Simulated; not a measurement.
# Ag(100) / 1 layer LiF / Ag(100): current against voltage, part 2 of 2

How does Ag(100) / 1 layer LiF / Ag(100) conduct as the bias rises, and where does the voltage fall?

unnamed code; plane-wave DFT, PBE+D3(BJ), PAW files; relaxation of a short slab with its lowest layers held; PAW set soft_1 (the session's first sound run).

So far. Step 2 (Relaxing the junction's middle): The largest force component on a free atom ends at 0.023 eV/Å, under the tolerance of 0.03, after 4 steps.

### Step 3. Under bias

Bulk layers are now laid under and over the relaxed middle, so that the leads repeat exactly. The density is solved on a 7×7 mesh with one point along the slab's normal, since vacuum closes the cell; the transmission takes a finer 18×18 mesh, because tunnelling weighs small parts of the zone. The current is taken at 300 K, and the energy step of 0.036 eV resolves that Fermi function; the density is filled with the wider smearing of 0.1 eV, which the coarser mesh needs. The outer part of each lead acts as a reservoir.

This step: plane-wave DFT, PBE, PAW files; density and current solved under bias between two reservoirs (Landauer), middle relaxed in a short slab, bulk layers laid on; PAW set soft_1.

System of this step: Ag(100) / 1 layer LiF / Ag(100). The cell holds 27 atoms: 25 Ag, 1 F and 1 Li. Cell: a = 2.889 Å, b = 2.889 Å, c = 66.314 Å, α = 90.0°, β = 90.0°, γ = 90.0°. It derives from LiF and Ag. Regions: left lead, 13 atoms (13 Ag); barrier, 2 atoms (1 F and 1 Li); right lead, 12 atoms (12 Ag). Vacuum lies along c.

Contents of input.yaml:

```yaml
crystal:
  lattice:
    - [2.8893797293, 0.0, 0.0]
    - [0.0, 2.8893797293, 0.0]
    - [0.0, 0.0, 66.3138063266]
  atoms:
    - { symbol: Ag, position: [0.0, 0.0, 0.1055587122] }
    - { symbol: Ag, position: [0.5, 0.5, 0.1363682844] }
    - { symbol: Ag, position: [0.0, 0.0, 0.1671778565] }
    - { symbol: Ag, position: [0.5, 0.5, 0.1979874287] }
    - { symbol: Ag, position: [0.0, 0.0, 0.2287970008] }
    - { symbol: Ag, position: [0.5, 0.5, 0.259606573] }
    - { symbol: Ag, position: [0.0, 0.0, 0.2904161451] }
    - { symbol: Ag, position: [0.5, 0.5, 0.3212257172] }
    - { symbol: Ag, position: [0.0, 0.0, 0.3520352894] }
    - { symbol: Ag, position: [0.5, 0.5, 0.3828448615] }
    - { symbol: Ag, position: [0.0, 0.0, 0.4136544337] }
    - { symbol: Ag, position: [0.5, 0.5, 0.444666104] }
    - { symbol: Ag, position: [0.0, 0.0, 0.4752441808] }
    - { symbol: F, position: [0.0, 0.0, 0.5153682079] }
    - { symbol: Li, position: [0.5, 0.5, 0.5153367103] }
    - { symbol: Ag, position: [0.0, 0.0, 0.5558071428] }
    - { symbol: Ag, position: [0.5, 0.5, 0.5863455663] }
    - { symbol: Ag, position: [0.0, 0.0, 0.6171551385] }
    - { symbol: Ag, position: [0.5, 0.5, 0.6479647106] }
    - { symbol: Ag, position: [0.0, 0.0, 0.6787742828] }
    - { symbol: Ag, position: [0.5, 0.5, 0.7095838549] }
    - { symbol: Ag, position: [0.0, 0.0, 0.740393427] }
    - { symbol: Ag, position: [0.5, 0.5, 0.7712029992] }
    - { symbol: Ag, position: [0.0, 0.0, 0.8020125713] }
    - { symbol: Ag, position: [0.5, 0.5, 0.8328221435] }
    - { symbol: Ag, position: [0.0, 0.0, 0.8636317156] }
    - { symbol: Ag, position: [0.5, 0.5, 0.8944412878] }
kpoints:
  mp_grid: { grid: [7, 7, 1] }
hamiltonian:
  xc: pbe
  pseudopotentials: { kind: paw, paw: { folder: soft_1 } }
scf:
  occupations: { method: fermi_dirac, width: 0.1 }
  max_iter: 80
output:
  current_voltage:
    leads: [[4, 6], [21, 23]]
    bias: [0.25, 0.5, 1.0]
    kmesh: [18, 18]
    de: 0.036
    electrode_ends: [12, 15]
  write_potential: true
  write_density: true
  volumetric_format: npy
  elf: true
```

Started as:

```sh
$ dft run input.yaml --threads 4 --pin off --max-ram 15360MiB --backend cpu --events-out ev --progress --plain --runs-dir out
```

Numbers of over 12 decimals in the logs are rounded to 6 here.

The program printed:

```text
[...]
Crystal: 27 atoms, lattice volume = 553.622 Å³
Basis set: ecut = 420 eV, 10737 PW (Γ)
Bands: 291, of which v1, the nominal top of the filled ones, is band 243 counted from 1 (242 counted from 0)
Symmetry: 8 space group operations
[...]
k-points: 10 of 49
[...]
SCF iter   1: F=—  HF=-190787.293707 eV  |F-HF|=—  |Δ(HF+E_count)|=         —  Δρ=6.61e-2  dr2=4.60e1  ethr=3.10e-3  ⟨swp⟩=5.3  Hψ=9120  notcnv=0  defer=193
[...]
SCF iter  10: F=-190779.760182 eV  HF=-190779.760182 eV  |F-HF|=2.71e-9  |Δ(HF+E_count)|=   1.70e-7  Δρ=3.09e-6  dr2=5.24e-8  ethr=2.06e-11  ⟨swp⟩=12.9  Hψ=16249  notcnv=0
SCF 1 converged in 10 iterations: F = -190779.760182 eV  dr2 = 5.24e-8
[...]
bias +0 V, iteration  1: dr2 5.75e-2 eV, mean Fermi level 12.6484 eV
bias +0 V, iteration  2: dr2 6.09e-3 eV, mean Fermi level 12.6442 eV
bias +0 V, iteration  3: dr2 1.84e-4 eV, mean Fermi level 12.6465 eV
bias +0 V, iteration  4: dr2 2.65e-5 eV, mean Fermi level 12.6469 eV
bias +0 V, iteration  5: dr2 3.85e-6 eV, mean Fermi level 12.6473 eV
bias +0 V, iteration  6: dr2 4.61e-7 eV, mean Fermi level 12.6474 eV
bias +0 V, iteration  7: dr2 2.39e-8 eV, mean Fermi level 12.6475 eV
bias +0.25 V, iteration  1: dr2 8.26e0 eV, mean Fermi level 12.6463 eV
bias +0.25 V, iteration  2: dr2 1.13e0 eV, mean Fermi level 12.6450 eV
bias +0.25 V, iteration  3: dr2 2.16e-2 eV, mean Fermi level 12.6442 eV
bias +0.25 V, iteration  4: dr2 2.48e-4 eV, mean Fermi level 12.6442 eV
bias +0.25 V, iteration  5: dr2 8.30e-5 eV, mean Fermi level 12.6441 eV
bias +0.25 V, iteration  6: dr2 1.02e-5 eV, mean Fermi level 12.6441 eV
bias +0.25 V, iteration  7: dr2 4.25e-7 eV, mean Fermi level 12.6441 eV
bias +0.25 V, iteration  8: dr2 9.01e-8 eV, mean Fermi level 12.6441 eV
bias +0.5 V, iteration  1: dr2 1.13e-4 eV, mean Fermi level 12.6403 eV
bias +0.5 V, iteration  2: dr2 3.58e-5 eV, mean Fermi level 12.6405 eV
bias +0.5 V, iteration  3: dr2 3.25e-7 eV, mean Fermi level 12.6405 eV
bias +0.5 V, iteration  4: dr2 9.37e-8 eV, mean Fermi level 12.6405 eV
bias +1 V, iteration  1: dr2 7.93e-5 eV, mean Fermi level 12.6327 eV
bias +1 V, iteration  2: dr2 2.80e-5 eV, mean Fermi level 12.6334 eV
bias +1 V, iteration  3: dr2 6.65e-6 eV, mean Fermi level 12.6335 eV
bias +1 V, iteration  4: dr2 1.73e-7 eV, mean Fermi level 12.6336 eV
bias +1 V, iteration  5: dr2 1.95e-8 eV, mean Fermi level 12.6336 eV
transmission: 205 of 2035 steps passed
transmission: 407 of 2035 steps passed
[...]
transmission: 2035 of 2035 steps passed
[...]
SCF converged after 10 iterations
Free energy (F): -190779.760182 eV
[...]
Internal energy: -190779.585581 eV  (E = F + TS)
E sigma→0 (E₀):  -190779.672881 eV
Entropy (-TS):   -0.174601 eV (-6.467 meV/atom)
Fermi energy:    12.642541 eV
[...]
--- Band table (eV; the first three rows and the last of 10) ---
  k-point 0: bands = [... 239 lower, 9.7793, 9.7793, 9.8196, 9.8196, 9.8417, 9.8417, 10.0110, 10.3209, ... 44 higher]
  k-point 1: bands = [... 239 lower, 9.7587, 9.7814, 9.7873, 9.8106, 10.0679, 10.3559, 10.8266, 11.1322, ... 44 higher]
  k-point 2: bands = [... 239 lower, 9.7354, 9.9237, 10.2680, 10.6482, 11.1072, 11.4851, 12.0587, 12.4086, ... 44 higher]
  k-point 9: bands = [... 239 lower, 14.8823, 15.1976, 15.2015, 15.2899, 15.4765, 15.7233, 15.8767, 15.8798, ... 44 higher]
--- Current–voltage curve ---
  leads      : [4, 6] from 7.00 to 27.43 and [21, 23] from 38.88 to 59.31 Å, reservoirs outside 20.00 and 46.31
  electrodes : end at 31.52 and 36.86 Å
  density    : 315 bands, filled at a thermal energy of 1.000e-1 eV; current at 300 K
  bias (V)   current (A)   every other point   every other energy   edges, levels   drop (V)   electrons moved   misfit (meV)   iterations
        +0      0.0000e0            0.0000e0             0.0000e0        0.0000e0     +0.000            0.00e0           66.8   7
     +0.25     1.4064e-6           1.4057e-6            1.4068e-6      2.2555e-10     +0.236           3.54e-3           66.7   8
      +0.5     2.8031e-6           2.8170e-6            2.8031e-6      4.9086e-11     +0.471           7.09e-3           66.3   4
        +1     5.6288e-6           5.6706e-6            5.6285e-6      1.4490e-10     +0.941           1.42e-2           65.6   5
  At 0 V the conductance is 5.6308e-6 S, 6.7447e13 S/m².
```

Run time: 9.4 min. Hardware: 4 threads of Intel Xeon Platinum 8375C at 2.90GHz (Ice Lake), shared host; peak memory 4.5 GiB.

This run has no spin polarisation although its electron count is odd.

Numbers from this step:

```
free energy                               : -190779.7602 eV
energy at zero smearing                   : -190779.6729 eV
Fermi energy                              : 12.64 eV
conductance at 0 V                        : 6.74e13 S/m²
conductance at 0 V per cell               : 0.07267 G₀
current at 0.25 V                         : 1.41e-6 A
voltage drop at 0.25 V                    : 0.2356 V
current at 0.5 V                          : 2.80e-6 A
voltage drop at 0.5 V                     : 0.4711 V
current at 1 V                            : 5.63e-6 A
voltage drop at 1 V                       : 0.9409 V
cell area                                 : 8.349 Å²
I/V at the lowest positive bias, per cell : 0.07261 G₀
```

Cell area 8.349 Å². Table of current through one cell, I by bias:

```csv
bias (V),"current through one cell, I (μA)"
0.000,0
0.250,1.41
0.500,2.80
1.000,5.63
```

Curves for up to five of the biases; the window between the two Fermi levels is ±V/2. Transmission per spin, zone mean against energy, zero at the mean Fermi level; read off at these points:

```csv
energy (eV),0 V,0.25 V,0.5 V,1 V
-0.792,-,-,-,0.0658
-0.684,-,-,-,0.0665
-0.576,-,-,-,0.0667
-0.468,-,-,0.0675,0.0673
-0.324,-,0.0686,0.0683,0.0687
-0.216,0.0699,0.0699,0.0695,0.0698
-0.108,0.0715,0.0711,0.0709,0.0707
0.000,0.0725,0.0728,0.0722,0.0721
0.108,0.0744,0.0741,0.0738,0.0735
0.216,0.0757,0.0755,0.0753,0.0751
0.324,-,0.0774,0.0772,0.0771
0.468,-,-,0.0800,0.0792
0.576,-,-,-,0.0819
0.684,-,-,-,0.0846
0.792,-,-,-,0.0877
```

Open channels of the leads at 0 V, zone mean against energy, zero at the Fermi level:

```csv
energy (eV),channels left,channels right
-0.288,0.892,0.892
-0.252,0.904,0.904
-0.216,0.904,0.904
-0.180,0.904,0.904
-0.144,0.904,0.904
-0.108,0.904,0.904
-0.072,0.892,0.904
-0.036,0.904,0.904
0.000,0.904,0.929
0.036,0.929,0.929
0.072,0.929,0.929
0.108,0.954,0.954
0.144,0.954,0.954
0.180,0.954,0.954
0.216,0.954,0.954
0.252,0.941,0.929
0.288,0.929,0.929
```

The Hartree potential energy less that at 0 V, planar mean by z:

```csv
z (Å),0.25 V (eV),0.5 V (eV),1 V (eV)
0,-0.0037,-0.00635,-0.0150
2,0.0421,0.0847,0.169
4,0.0874,0.175,0.350
6,0.120,0.238,0.477
8,0.120,0.238,0.478
10,0.119,0.237,0.475
12,0.118,0.235,0.469
14,0.116,0.231,0.463
16,0.114,0.228,0.458
18,0.114,0.228,0.456
20,0.114,0.227,0.453
22,0.115,0.230,0.460
24,0.114,0.228,0.456
26,0.114,0.227,0.452
28,0.114,0.228,0.455
30,0.111,0.221,0.442
32,0.113,0.226,0.453
34,0.00595,0.0121,0.0263
36,-0.112,-0.224,-0.446
38,-0.116,-0.233,-0.465
40,-0.121,-0.242,-0.483
42,-0.120,-0.241,-0.482
44,-0.120,-0.240,-0.479
46,-0.121,-0.242,-0.483
48,-0.119,-0.238,-0.476
50,-0.122,-0.245,-0.488
52,-0.124,-0.246,-0.493
54,-0.127,-0.253,-0.506
56,-0.128,-0.255,-0.509
58,-0.128,-0.256,-0.510
60,-0.128,-0.257,-0.514
62,-0.102,-0.202,-0.408
64,-0.0568,-0.112,-0.228
66,-0.0109,-0.0207,-0.0439
```

Valence density in the ca plane at fractional y = 0.000, with atoms of Ag and F within 0.2 Å of it. It is the smooth field of the valence electrons, not physical close to the nuclei.

Ten even steps from '0' (0 e/Å³) to '9' (20 e/Å³), each cell a mean:
```
00376100000002672000024100004751000000037620
00121000000000220000000000001210000000002200
00000000000000000000000000000000000000000000
00000000000000000000000000000000000000000000
00000000000000000000000000000000000000000000
00010000000000000000000000000100000000001000
00243100000001441000012100002431000000024410
01498200000003993000036200015972000000049830
```
Columns run along c (16.0 Å, from fractional 0.39 to 0.64 of the cell), rows up along a (2.9 Å). Atoms in or near the plane, at fractional coordinates: Ag at (0.41, 0.00), Ag at (0.48, 0.00), F at (0.52, 0.00), Ag at (0.56, 0.00), Ag at (0.62, 0.00).

ELF in the ca plane at fractional y = 0.000, with atoms of Ag and F within 0.2 Å of it. It is the smooth field of the valence electrons, not physical close to the nuclei.

Ten even steps from '0' (0.03) to '9' (0.82), each cell a mean:
```
11112468642111123587520388896014686421111136
11111245431111112455420279983013454321111124
11111122221111111222210024531012222211111112
11112211112111112111110000000011111121111221
11112112212111111122110012210011221111111211
11111234321111112344310157862012343211111123
11111356542111113566420289995014565421111135
11112479752111124698530497696014797521111246
```
Columns run along c (16.0 Å, from fractional 0.37 to 0.62 of the cell), rows up along a (2.9 Å). Atoms in or near the plane, at fractional coordinates: Ag at (0.41, 0.00), Ag at (0.48, 0.00), F at (0.52, 0.00), Ag at (0.56, 0.00).

Electrostatic potential energy in the ca plane at fractional y = 0.000, with atoms of Ag and F within 0.2 Å of it. With pseudopotentials it is smooth inside the atoms' cores, unlike the true potential.

Ten even steps from '0' (-17 eV) to '9' (16 eV), each cell a mean:
```
83042069999940330489600189820421699998403305
96100389999972002799964799961014899999720037
98756899999997557999999999987568999999975679
99988999999999889999999999999899999999998899
99878999999998878999999999998789999999987889
97422689999985225899988999974236899999842258
84010179999951110599810399840101799999501116
82174059999841660489500079821740599998306504
```
Columns run along c (16.0 Å, from fractional 0.39 to 0.64 of the cell; values clipped at the 3rd and 97th percentile), rows up along a (2.9 Å). Atoms in or near the plane, at fractional coordinates: Ag at (0.41, 0.00), Ag at (0.48, 0.00), F at (0.52, 0.00), Ag at (0.56, 0.00), Ag at (0.62, 0.00).

The biased cycles converged, and the potential of a lead differs from one period to the next by at most 67 meV, more than the few hundredths of an eV wanted.

By hand: at 1 V the transmission averages 0.0726 per spin between −V/2 and V/2, so I ≈ G0 T V = 7.748×10⁻⁵ S × 0.0726 × 1 V = 5.6e-6 A, against 5.6e-6 A from the program's sum.

### Step 4. Slope of the curve

This step: plane-wave DFT, PBE, PAW files; density and current solved under bias between two reservoirs (Landauer), differences of the sweep; PAW set soft_1.

dI/dV by differences against bias:

```csv
bias (V),dI/dV by differences (G0 a cell)
0.125,0.0726
0.375,0.0721
0.750,0.0729
```

### Step 5. What came out

```json
{
  "conductance at 0 V": "6.7e13 S/m²",
  "current density at 0.25 V": "1.68e13 A/m²",
  "current density at 0.5 V": "3.36e13 A/m²",
  "current density at 1 V": "6.74e13 A/m²",
  "voltage drop at 1 V": "0.941 V"
}
```

**Reading.** The junction passes 6.7e13 A/m² at 1 V and has a conductance of 6.7e13 S/m² at 0 V. With 0.073 G0 per surface cell the junction lies between tunnelling and contact. 94.1 % of the bias falls between the cuts in the two leads at 1 V, the rest at the reservoirs. I/V changes by a factor of 1.0 from 0.25 to 1 V: the curve is close to ohmic. The leads' potential fails to repeat by up to 67 meV, more than the few hundredths of an eV wanted. On every other k-point the current differs by up to 0.74 % (at 1 V), a sign, though no proof, that the mesh serves. A semilocal functional makes the barrier's gap too small, which is expected to leave the current too high. The LiF is strained by 1.5 % in plane.

[Logs are printed without paths, hosts, clocks, repeated set-up lines and the standing remarks that a program may print on its own settings, such as how far it seeks lower states.]

[Hosts, paths, dates, database ids (printed as entryN), source tags and the programs' standing remarks are cut or masked in the printed files.]
